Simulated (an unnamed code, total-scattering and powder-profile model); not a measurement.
## A powder scan of Mg3ZnBr2N2

Simulated profile: kinematic lines, pseudo-Voigt shape with a Gaussian part from the instrument and a Lorentzian part 0.9λ/(D cos θ) + 4ε tan θ from the sample; no absorption or asymmetry.

Set-up: X-rays of λ = 0.7293 Å; 2° to 15° in steps of 0.003°; instrument width H² = U tan²θ + V tan θ + W with U = 0.00165, V = -8.2e-05, W = 0.000197 deg²; strongest peak 100000 counts, Poisson noise, background 0.5 % of it at low angle. The phase is pure Mg3ZnBr2N2. A made-up structure: cell and coordinates come from a PBE relaxation of a made-up starting structure. Peaks picked from the smoothed scan:

```tsv
2θ (°)	height	FWHM (°)
4.577	74.6	0.014
7.606	2.5	0.015
8.438	38.4	0.015
9.161	6.2	0.015
9.301	100.0	0.015
11.254	39.0	0.015
12.367	2.3	0.015
12.546	3.6	0.015
13.193	57.0	0.015
13.759	16.4	0.015
14.534	56.9	0.015
14.986	1.9	0.014
```

Picked widths are read at half the prominence, so those of peaks with close neighbours or at the end of the range are artefacts.

**Task.** Index the well-separated peaks and refine the cell.

On monoclinic axes (1/d² = h²a*² + k²b*² + l²c*² + 2hl a*c* cos β*) the peaks free of neighbours at other d are 4.577° = 001, 7.606° = 100, 8.438° = 1 0 -1, 9.161° = 002, 9.301° = 101, 11.254° = 1 0 -2, 12.367° = 010, 12.546° = 102, 13.193° = 011, 13.759° = 003, 14.534° = 110. Least squares on the picked positions gives a = 5.5315 Å, b = 3.3854 Å, c = 9.1882 Å, β = 96.30°, r.m.s. 0.0001° in 2θ. The other picked peaks are weak, overlap or lie at the end of the range, and are left out of the fit.

The simulation used a = 5.5315 Å, b = 3.3855 Å, c = 9.1882 Å, β = 96.30° in Pm, with an ideal sample; 13 lines above 0.2 % of the strongest lie in the range and 12 maxima were picked. The fitted edges miss the true ones by up to 0.0000 Å.

In the true structure no condition holds for general hkl: the lattice is primitive. The space group sets no further condition on zones or rows. Absences alone leave P2, Pm and P2/m; intensities must choose among them.

Measured cost: 1.8 min on 4 threads of AMD EPYC 9B45 (Zen 5), shared host (unnamed code, cell relaxation, PBE, Mg3ZnBr2N2, 8 atoms, k-mesh 5×8×4, cutoff 420 eV).

[Logs are printed without paths, hosts, clocks, repeated set-up lines and the standing remarks that a program may print on its own settings, such as how far it seeks lower states.]

[A formula made up here can match a known compound.]
